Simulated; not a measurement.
# 1T-TaSeTe bilayer (AA) in a perpendicular field

What dipole does a perpendicular field induce in the 1T-TaSeTe bilayer (AA)? A positive field points along +c.

Calculated with an electronic-structure code; plane-wave DFT, PBE-D3(BJ), built-in PAW, in the first sound run; inputs show where later runs differ.

## Step 1: Starting point

The cell holds 6 atoms: 2 Te, 2 Ta and 2 Se. Cell: a = 3.828 Å, b = 3.828 Å, c = 51.621 Å, α = 90.0°, β = 90.0°, γ = 120.0°. Regions: layer 1: 1T-TaSeTe, 3 atoms (1 Te, 1 Ta and 1 Se); layer 2: 1T-TaSeTe, 3 atoms (1 Te, 1 Ta and 1 Se). Vacuum lies along c.

Structure file:

```cif
data_structure
_symmetry_space_group_name_H-M 'P 1'
_symmetry_Int_Tables_number 1
_cell_length_a 3.8276
_cell_length_b 3.8276
_cell_length_c 51.6212
_cell_angle_alpha 90.000
_cell_angle_beta 90.000
_cell_angle_gamma 120.000
_cell_volume 654.97
loop_
_atom_site_label
_atom_site_type_symbol
_atom_site_fract_x
_atom_site_fract_y
_atom_site_fract_z
_atom_site_occupancy
Te1 Te 0.66667 0.33333 0.40003 1
Ta2 Ta 0.00000 0.00000 0.43730 1
Se3 Se 0.33333 0.66667 0.46900 1
Te4 Te 0.66667 0.33333 0.53100 1
Ta5 Ta 0.00000 0.00000 0.56826 1
Se6 Se 0.33333 0.66667 0.59997 1
```

## Step 2: Relaxing the slab

The starting cell is a guess, so the in-plane lattice and the atoms are relaxed first, with the slab cut off from its images along the normal.

input.yaml

```yaml
crystal:
  lattice:
    - [3.827645, 0.0, 0.0]
    - [-1.9138225, 3.3148378067, 0.0]
    - [0.0, 0.0, 51.6211967282]
  atoms:
    - { symbol: Te, position: [0.6666666667, 0.3333333333, 0.4000294706] }
    - { symbol: Ta, position: [0.0, 0.0, 0.437298474], spin: 1.0 }
    - { symbol: Se, position: [0.3333333333, 0.6666666667, 0.4690049805] }
    - { symbol: Te, position: [0.6666666667, 0.3333333333, 0.5309950195] }
    - { symbol: Ta, position: [0.0, 0.0, 0.5682640229], spin: -1.0 }
    - { symbol: Se, position: [0.3333333333, 0.6666666667, 0.5999705294] }
  periodic: [true, true, false]
magnetization:
  spin_polarized: true
kpoints:
  mp_grid: { grid: [12, 12, 1] }
hamiltonian:
  xc: pbe
  dispersion: d3bj
scf:
  occupations: { method: fermi_dirac, width: 0.05 }
  convergence: { dr2_threshold: 1.0e-09 }
relax:
  f_tol: 0.004
  max_steps: 90
  cell: {}
output:
  write_potential: true
  write_density: true
  volumetric_format: npy
```

Launch:

```
dft run input.yaml --threads 4 --pin off --max-ram 12288MiB --backend cpu --events-out ev --progress --plain --runs-dir out
```

Numbers of over 12 decimals in the logs are rounded to 6 here.

Log:

```text
Warning: relax.cell: scf.convergence.dr2_threshold = 1e-9 eV is looser than the 1.45295675972e-10 eV advised for a relaxation that steers and ends on the stress (1e-10 eV for each atom of the cell: 6, times the square of relax.cell.stress_2d_tol = 0.05 N/m over 20.3 Å (the atoms' height at the walk's start and 5 Å past either face), 2.460e-2 GPa, over a crystal's default 0.05). What an SCF threshold leaves in a stress goes as its square root, and in the free energy as the threshold itself, and one threshold admits the most on a small cell: [figures from the program's tests cut] Set scf.convergence.dr2_threshold to 1.45295675972e-10 eV or tighter. [rest of the remark cut]
Engine: dft, x86_64-unknown-linux-gnu
Pseudopotentials: kind: paw
Pseudopotential: Te, paw, valence charge 16, recommended cutoff 420 eV (normal), Te.paw
Pseudopotential: Ta, paw, valence charge 13, recommended cutoff 420 eV (normal), Ta.paw
Pseudopotential: Se, paw, valence charge 16, recommended cutoff 420 eV (normal), Se.paw
Functional definition: PBE
  parameter kappa = 0.804
  parameter beta = 0.066725
  exchange = pbe_x(kappa = kappa, mu = beta*pi^2/3)
  correlation = pbe_c(beta = beta)
Crystal: 6 atoms, lattice volume = 654.971 Å³
Basis set: ecut = 420 eV, 12773 PW (Γ), exchange–correlation on 54×54×720 points (8 copies of the dense FFT grid, shifted against one another)
Bands: 56, of which v1, the nominal top of the filled ones, is band 45 counted from 1 (44 counted from 0)
Symmetry: 6 space group operations
Space group: P3m1 (ITA 156), of the structure as read, at distance tolerance 8.7e-5 Å
Magnetic group: BNS 156.49 (UNI 1279), of the structure as read, at distance tolerance 8.7e-5 Å
k-points: 19 of 144 (time reversal used)
Non-local potential: Te, projectors of the file, l = 0: 2, l = 1: 2, l = 2: 2, l = 3: 2
Non-local potential: Ta, projectors of the file, l = 0: 3, l = 1: 2, l = 2: 2, l = 3: 1
Non-local potential: Se, projectors of the file, l = 0: 2, l = 1: 2, l = 2: 3, l = 3: 1
PAW form: soft (Blöchl's): semilocal exchange-correlation on the pseudo side does not see the compensation charge
PAW one-centre angular grid: Te, 590 points (default); XC on 64 Gauss nodes
PAW one-centre angular grid: Ta, 590 points (default); XC on 64 Gauss nodes
PAW one-centre angular grid: Se, 590 points (default); XC on 64 Gauss nodes
Initial density: superposition of atomic densities (neutral atoms: chi_scale 0, normalization atom)
Starting moments: Σ|m| = 2 μB on 2 of 6 sites
Starting magnetic order: compensated ferrimagnet; no operation exchanges its spin sublattices
Initial wavefunctions: pseudopotential atomic-orbital guess
Functional: x = pbe(κ = 0.804, μ = 0.219515), c = pbe(β = 0.066725)
iter 1 solved again at ethr=3.09e-3 eV; its pass at ethr=3.10e-3 eV (dr2=2.78e0 eV) is discarded
SCF iter   1: F=—  HF=-44767.582015 eV  |F-HF|=—  |Δ(HF+E_count)|=         —  Δρ=8.45e-3 (↑8.45e-3 ↓8.45e-3)  dr2=2.80e0  dr2_m=4.74e-2  M=0.000 μB ∫|m|=1.573 μB  β_m=0.30  ethr=3.09e-3  ⟨swp⟩=1.9  Hψ=13432  notcnv=0
Mixer restart at iter 1: flushing history
preconditioner: auto → LDOS  [metal: Δε(μ)=0.034 eV  Ē_g=7.629 eV  σ=0.050 eV  W_gap=0.17  n_scr=86 (ndim 8)  ℏωp=8.5 eV  f_vac=0.724  D(μ)=4.11/eV (n_scr^D=16)]
spin=Collinear: LDOS preconditioning applied to the charge; magnetization (m = ρ↑ − ρ↓) channel mixes plain (no charge-response kernel on spin).
SCF iter   2: F=—  HF=-44767.192448 eV  |F-HF|=—  |Δ(HF+E_count)|=   3.90e-1  Δρ=5.94e-3 (↑5.94e-3 ↓5.92e-3)  dr2=1.18e0  dr2_m=2.68e-2  M=0.002 μB ∫|m|=1.508 μB  β_m=0.56  ethr=3.09e-3  ⟨swp⟩=2.9  Hψ=3135  notcnv=0
SCF iter   3: F=—  HF=-44767.028424 eV  |F-HF|=—  |Δ(HF+E_count)|=   1.64e-1  Δρ=1.54e-3 (↑1.54e-3 ↓1.54e-3)  dr2=2.98e-2  dr2_m=4.31e-3  M=0.007 μB ∫|m|=1.282 μB  β_m=0.60  ethr=1.31e-3  ⟨swp⟩=4.4  Hψ=4202  notcnv=0  defer=19
SCF iter   4: F=—  HF=-44767.066534 eV  |F-HF|=—  |Δ(HF+E_count)|=         —  Δρ=1.61e-3 (↑1.60e-3 ↓1.61e-3)  dr2=2.38e-3  dr2_m=1.46e-2  M=0.016 μB ∫|m|=0.855 μB  β_m=0.60  ethr=3.31e-5  ⟨swp⟩=3.3  Hψ=4592  notcnv=0  defer=64
SCF iter   5: F=—  HF=-44767.071917 eV  |F-HF|=—  |Δ(HF+E_count)|=   5.38e-3  Δρ=1.05e-3 (↑1.05e-3 ↓1.05e-3)  dr2=3.13e-4  dr2_m=6.55e-3  M=0.018 μB ∫|m|=0.694 μB  β_m=0.76  ethr=2.64e-6  ⟨swp⟩=3.2  Hψ=4473  notcnv=0  defer=64
SCF iter   6: F=—  HF=-44767.079186 eV  |F-HF|=—  |Δ(HF+E_count)|=   7.27e-3  Δρ=4.56e-4 (↑4.56e-4 ↓4.42e-4)  dr2=1.69e-4  dr2_m=1.19e-3  M=0.021 μB ∫|m|=0.353 μB  β_m=0.90  ethr=3.48e-7  ⟨swp⟩=4.7  Hψ=5516  notcnv=0  defer=68
SCF iter   7: F=—  HF=-44767.081291 eV  |F-HF|=—  |Δ(HF+E_count)|=   2.10e-3  Δρ=1.78e-4 (↑1.67e-4 ↓1.78e-4)  dr2=1.47e-4  dr2_m=1.66e-4  M=0.019 μB ∫|m|=0.134 μB  β_m=0.88  ethr=1.88e-7  ⟨swp⟩=4.1  Hψ=5145  notcnv=0  defer=68
SCF iter   8: F=—  HF=-44767.081610 eV  |F-HF|=—  |Δ(HF+E_count)|=   3.19e-4  Δρ=4.62e-5 (↑4.47e-5 ↓4.62e-5)  dr2=1.43e-5  dr2_m=1.04e-5  M=0.015 μB ∫|m|=0.026 μB  β_m=0.92  ethr=1.63e-7  ⟨swp⟩=3.6  Hψ=4841  notcnv=0  defer=68
SCF iter   9: F=—  HF=-44767.081630 eV  |F-HF|=—  |Δ(HF+E_count)|=   2.03e-5  Δρ=1.99e-5 (↑1.95e-5 ↓1.99e-5)  dr2=2.52e-6  dr2_m=1.90e-6  M=0.011 μB ∫|m|=0.015 μB  β_m=0.94  ethr=1.59e-8  ⟨swp⟩=3.9  Hψ=4782  notcnv=0  defer=68
SCF iter  10: F=—  HF=-44767.081632 eV  |F-HF|=—  |Δ(HF+E_count)|=   1.97e-6  Δρ=1.32e-5 (↑1.27e-5 ↓1.32e-5)  dr2=9.08e-7  dr2_m=8.81e-7  M=0.008 μB ∫|m|=0.011 μB  β_m=0.97  ethr=2.80e-9  ⟨swp⟩=3.4  Hψ=4676  notcnv=0  defer=68
SCF iter  11: F=—  HF=-44767.081633 eV  |F-HF|=—  |Δ(HF+E_count)|=   8.85e-7  Δρ=8.69e-6 (↑8.69e-6 ↓8.41e-6)  dr2=1.64e-7  dr2_m=4.24e-7  M=0.006 μB ∫|m|=0.008 μB  β_m=0.99  ethr=1.01e-9  ⟨swp⟩=2.9  Hψ=4169  notcnv=0  defer=68
SCF iter  12: F=—  HF=-44767.081634 eV  |F-HF|=—  |Δ(HF+E_count)|=   7.62e-7  Δρ=4.83e-6 (↑4.83e-6 ↓4.48e-6)  dr2=2.24e-7  dr2_m=1.07e-7  M=0.003 μB ∫|m|=0.004 μB  β_m=0.91  ethr=1.82e-10  ⟨swp⟩=4.1  Hψ=4910  notcnv=0  defer=68
SCF iter  13: F=—  HF=-44767.081634 eV  |F-HF|=—  |Δ(HF+E_count)|=   2.37e-7  Δρ=1.71e-6 (↑1.68e-6 ↓1.71e-6)  dr2=1.36e-8  dr2_m=1.56e-8  M=0.001 μB ∫|m|=0.001 μB  β_m=0.94  ethr=1.82e-10  ⟨swp⟩=3.3  Hψ=4659  notcnv=0  defer=68
SCF iter  14: F=—  HF=-44767.081634 eV  |F-HF|=—  |Δ(HF+E_count)|=   4.48e-8  Δρ=4.31e-7 (↑3.63e-7 ↓4.31e-7)  dr2=2.42e-9  dr2_m=5.62e-10  M=0.000 μB ∫|m|=0.000 μB  β_m=0.87  ethr=1.51e-11  ⟨swp⟩=4.4  Hψ=5180  notcnv=0  defer=68
[...]
relax step   7: F+E_penalty+E_count = -44768.26701218 eV  Δ(F+E_penalty+E_count) = -4.745e-5 eV  max|allowed force component| = 8.348e-4 eV/Å  Δτ_max = 0.0065 Å  P = -0.007 N/m  Ω = 560.208 Å³  energy of the carried Pulay correction = +3.874e-3 eV  fix = [c, alpha, beta]  reactions: c -0.000 N/m  (7 SCF iters, accepted)
Basis set: ecut = 420 eV, 10835 PW (Γ), exchange–correlation on 48×48×720 points (8 copies of the dense FFT grid, shifted against one another)
Initial wavefunctions: pseudopotential atomic-orbital guess (no wavefunctions were taken with the density)
iter 1 solved again at ethr=1.33e-7 eV; its pass at ethr=3.10e-3 eV (dr2=1.20e-4 eV) is discarded
SCF iter   1: F=—  HF=-44768.264221 eV  |F-HF|=—  |Δ(HF+E_count)|=         —  Δρ=2.99e-5 (↑2.99e-5 ↓2.99e-5)  dr2=2.51e-6  dr2_m=1.39e-11  M=0.000 μB ∫|m|=0.000 μB  β_m=0.65  ethr=1.33e-7  ⟨swp⟩=7.5  Hψ=22126  notcnv=0
preconditioner: auto → LDOS  [metal: Δε(μ)=0.042 eV  Ē_g=8.251 eV  σ=0.050 eV  W_gap=0.20  n_scr=26 (ndim 8)  ℏωp=9.1 eV  f_vac=0.734  D(μ)=4.45/eV (n_scr^D=18)]
spin=Collinear: LDOS preconditioning applied to the charge; magnetization (m = ρ↑ − ρ↓) channel mixes plain (no charge-response kernel on spin).
SCF iter   2: F=—  HF=-44768.264275 eV  |F-HF|=—  |Δ(HF+E_count)|=   5.36e-5  Δρ=1.05e-5 (↑1.05e-5 ↓1.05e-5)  dr2=4.62e-7  dr2_m=6.87e-12  M=0.000 μB ∫|m|=0.000 μB  β_m=0.52  ethr=2.79e-9  ⟨swp⟩=3.2  Hψ=4671  notcnv=0
SCF iter   3: F=—  HF=-44768.264276 eV  |F-HF|=—  |Δ(HF+E_count)|=   6.62e-7  Δρ=4.01e-6 (↑4.01e-6 ↓4.00e-6)  dr2=4.87e-8  dr2_m=2.92e-12  M=0.000 μB ∫|m|=0.000 μB  β_m=0.60  ethr=5.13e-10  ⟨swp⟩=2.9  Hψ=4425  notcnv=0
SCF iter   4: F=—  HF=-44768.264276 eV  |F-HF|=—  |Δ(HF+E_count)|=   1.61e-7  Δρ=5.86e-7 (↑5.85e-7 ↓5.86e-7)  dr2=2.42e-9  dr2_m=1.20e-12  M=0.000 μB ∫|m|=0.000 μB  β_m=0.66  ethr=5.41e-11  ⟨swp⟩=3.3  Hψ=4647  notcnv=0
SCF iter   5: F=—  HF=-44768.264276 eV  |F-HF|=—  |Δ(HF+E_count)|=   6.90e-9  Δρ=1.07e-7 (↑1.07e-7 ↓1.05e-7)  dr2=1.94e-10  dr2_m=4.55e-13  M=0.000 μB ∫|m|=0.000 μB  β_m=0.67  ethr=2.69e-12  ⟨swp⟩=3.3  Hψ=4795  notcnv=0
SCF iter   6: F=-44768.264276 eV  HF=-44768.264276 eV  |F-HF|=1.24e-10  |Δ(HF+E_count)|=   1.47e-9  Δρ=2.57e-8 (↑2.57e-8 ↓2.35e-8)  dr2=1.54e-11  dr2_m=9.44e-14  M=0.000 μB ∫|m|=0.000 μB  ethr=1.00e-12  ⟨swp⟩=14.3  Hψ=15260  notcnv=0
the starting moments were not kept: the SCF closed with an absolute magnetisation of 1.9e-6 μB, where they sum to 2 μB in size (2 sites). That is at most 0.1 of that sum. Measured as dr2_m measures the in/out step, that magnetisation stands 2.5e-13 eV from none, at or under the dr2_threshold of 1.0e-9 eV: it is no larger than a step whose dr2_m would equal this threshold.
SCF 8 converged in 6 iterations: F = -44768.264276 eV  dr2 = 1.54e-11
relax step   8: F+E_penalty+E_count = -44768.26427576 eV  Δ(F+E_penalty+E_count) = +2.736e-3 eV  max|allowed force component| = 5.769e-4 eV/Å  Δτ_max = 0.0000 Å  P = -0.028 N/m  Ω = 560.208 Å³  fix = [c, alpha, beta]  reactions: c -0.000 N/m  stress off target by 2.78e-2 N/m on what of the cell is left free  SCF on the basis re-selected at this cell (its energy is not comparable with the rows above)  (6 SCF iters)
basis re-selected at this cell: Δ(F+E_penalty+E_count) = +2.736e-3 eV, ΔP = -0.021 N/m vs the last step (what re-selecting the basis moved, of the pressure what is left beyond the Pulay correction that the steps carried, after the strain that the cell walked since its last selection, with what the two solves' SCF thresholds leave and, on support functions, any second-order correction that the steps lacked; it is no measure of the basis error at this ecutwfc). The dense FFT grid was sized anew with the basis: this SCF ran on 24×24×360 points, the steps before it on 27×27×360, so part of this shift can come from that change (see relax.cell in the input reference). [rest of the remark cut]
WARN: The input density's exchange-correlation potential varies sharply where the density is thin. Do not read a vacuum level from v_tot or v_xc, or from such a field of the output density. On a cell that repeats whose density bears no net charge and no dipole along the vacuum's axis use v_es (v_loc + v_h of the components); under efield.dipole_correction with no amplitude use v_es + v_field, which holds any external [...]
SCF converged after 6 iterations
Magnetization: 0.0000 μB (45.0000 up, 45.0000 down)
Absolute magnetization: 0.0000 μB (∫|ρ↑−ρ↓|, with the PAW one-centre terms)
Spin contamination: 0.0000 ħ² per cell (⟨S²⟩ above its minimum at these occupations)
Per-site moments (μB) at R_I (Å): [(5.829166798901492e-8, 1.153306), (-2.8082930516399206e-7, 1.070211), (8.518951262470269e-9, 1.070211), (-8.506064062969148e-8, 1.149240), (6.362822037981193e-7, 1.074160), (-3.6496845395864414e-8, 1.074160)]
Free energy (F): -44768.264276 eV
Harris-Foulkes:  -44768.264276 eV  (|F-HF|=1.24e-10)
Internal energy: -44768.228994 eV  (E = F + TS)
E sigma→0 (E₀):  -44768.246635 eV
Entropy (-TS):   -0.035281 eV (-5.880 meV/atom)
Fermi energy:    -4.508659 eV
--- Per-component energies (eV) ---
  E_band       = -2979.916769
  E_kinetic    = 1332.508119
  E_local      = -601812.481643  (includes V_loc(G=0)·N_el)
  E_nonlocal   = -1782.988900
  E_hartree    = 300323.377910
  E_xc         = -895.408782
  E_vxc        = -814.788670  (∫ρ·V_xc dr)
  E_paw        = -29941.043871  (= ΣΔE_a)
  E_vpaw       = -548.920712  (= ΣTr[D̂ρ^β])
  E_aug_tail   = -0.001228  (compensation charges beyond the density's cutoff)
  E_ewald      = 288010.319449
  E_disp       = -2.510050  (pairwise vdW)
  E_smearing   = -0.035281  (= −TS)
  E_closure    = 0.000000  (closes the sum)
  Σ components = -44768.264276   (vs F -44768.264276, Δ=0.00e0)
--- Forces (eV/Å), atoms counted from 1 ---
  atom   1  Te     0.00000000     0.00000000    -0.00026187
  atom   2  Ta     0.00000000    -0.00000000     0.00010647
  atom   3  Se     0.00000000    -0.00000000     0.00022182
  atom   4  Te     0.00000000     0.00000000    -0.00016648
  atom   5  Ta     0.00000000    -0.00000000     0.00057703
  atom   6  Se     0.00000000    -0.00000000    -0.00047636
  max |Σ_I F_I| component: 6.08e-7 eV/Å
--- 2D stress c σ (N/m, compression-positive) ---
       -0.027791      -0.000000       0.000000
       -0.000000      -0.027791       0.000000
        0.000000       0.000000      -0.000000
  P = ½ c Tr σ = -0.0278 N/m
--- Band table (eV; the first three rows and the last of 38) ---
  k-point 0 ↑: bands = [... 41 lower, -4.3051, -4.3051, -4.2550, -4.2550, -3.9389, -3.9108, -3.9108, -3.7555, ... 7 higher]
  k-point 1 ↑: bands = [... 41 lower, -5.0887, -4.7612, -4.6752, -4.5307, -4.2042, -3.6025, -3.4682, -3.3587, ... 7 higher]
  k-point 2 ↑: bands = [... 41 lower, -5.9333, -5.2526, -5.1477, -4.7044, -4.4686, -3.5261, -3.0616, -3.0020, ... 7 higher]
  k-point 18 ↓: bands = [... 41 lower, -7.6134, -7.5032, -7.4260, -3.6121, -3.3458, -3.1158, -3.0998, -3.0613, ... 7 higher]
  the weakly bound empty levels are not read free of the cell's end (no_gap_told)
--- Relaxed structure (7 steps of the walk, 7 accepted, 1 SCFs on fresh bases) ---
  F+E_penalty+E_count = -44768.26427576 eV   max|allowed force component| = 5.769e-4 eV/Å   (the final SCF, on the basis selected at the relaxed cell)
  cell:  # Å, volume = 560.2083 Å³
    - [3.539936, 0, 0]
    - [-1.769968, 3.065675, 0]
    - [0, 0, 51.6211967282]
  atoms:
    - { symbol: Te, position: [0.666667, 0.333333, 0.403638] }
    - { symbol: Ta, position: [-4.752574113705787e-18, 1.9010296454823136e-18, 0.440597] }
    - { symbol: Se, position: [0.333333, 0.666667, 0.471557] }
    - { symbol: Te, position: [0.666667, 0.333333, 0.528385] }
    - { symbol: Ta, position: [4.611500281602134e-18, -1.844600112640853e-18, 0.565063] }
    - { symbol: Se, position: [0.333333, 0.666667, 0.596323] }
```

Run time: 4.7 min. Hardware: 4 threads of Intel Xeon Platinum 8375C at 2.90GHz (Ice Lake), shared host; peak memory 1.9 GiB; 18 min of CPU time.

Relaxation path:

```csv
step,energy less that of the first step (eV),largest force component (eV/Å),volume (Å³)
1,0.0000,1.5587,654.97
2,-0.7130,0.9082,622.85
3,-1.1342,0.3130,579.89
4,-1.1702,0.2201,555.26
5,-1.1840,0.0647,560.10
6,-1.1853,0.0138,559.96
7,-1.1854,0.0008,560.21
8*,-1.1826,0.0006,560.21
```

Relaxation steps marked * repeat the geometry before them on a plane-wave basis chosen anew for their cell, so energy and pressure can jump there.

The run keeps the 6 symmetry operations that it works with, so distortions that break them were not tested.

```csv
cell as run,before,after,change
a (Å),3.828,3.540,-7.5 %
b (Å),3.828,3.540,-7.5 %
```

The atoms that moved most (Å, along periodic axes as changes of fractional coordinates times the final cell, across vacuum about the mean position):

```csv
atom,dx,dy,dz,length
Se6,0.000,0.000,-0.188,0.188
Te1,0.000,0.000,0.186,0.186
Ta2,0.000,0.000,0.170,0.170
Ta5,0.000,0.000,-0.165,0.165
Te4,0.000,0.000,-0.135,0.135
Se3,0.000,0.000,0.132,0.132
```

The relaxed structure:

```xyz
6
Lattice="3.5399 0.0000 0.0000 -1.7700 3.0657 0.0000 0.0000 0.0000 51.6212" Properties=species:S:1:pos:R:3
Te    1.7700    1.0219   20.8363
Ta    0.0000    0.0000   22.7441
Se    0.0000    2.0438   24.3423
Te    1.7700    1.0219   27.2758
Ta    0.0000    0.0000   29.1692
Se    0.0000    2.0438   30.7829
```

Numbers from this step:

| Property | Result |
| --- | --- |
| energy at zero smearing | -44768.2466 eV |

The lattice constant a goes from 3.828 to 3.540 Å.

(Continued in part 2 of 3.)

[Logs are printed without paths, hosts, clocks, repeated set-up lines and the standing remarks that a program may print on its own settings, such as how far it seeks lower states.]

[Hosts, paths, dates, database ids (printed as entryN), source tags and the programs' standing remarks are cut or masked in the printed files.]

[Maps of the electrostatic potential energy from the program leave out the sawtooth potential of an applied field or a dipole correction, so their vacuum need not be flat; planar profiles and work functions include it.]
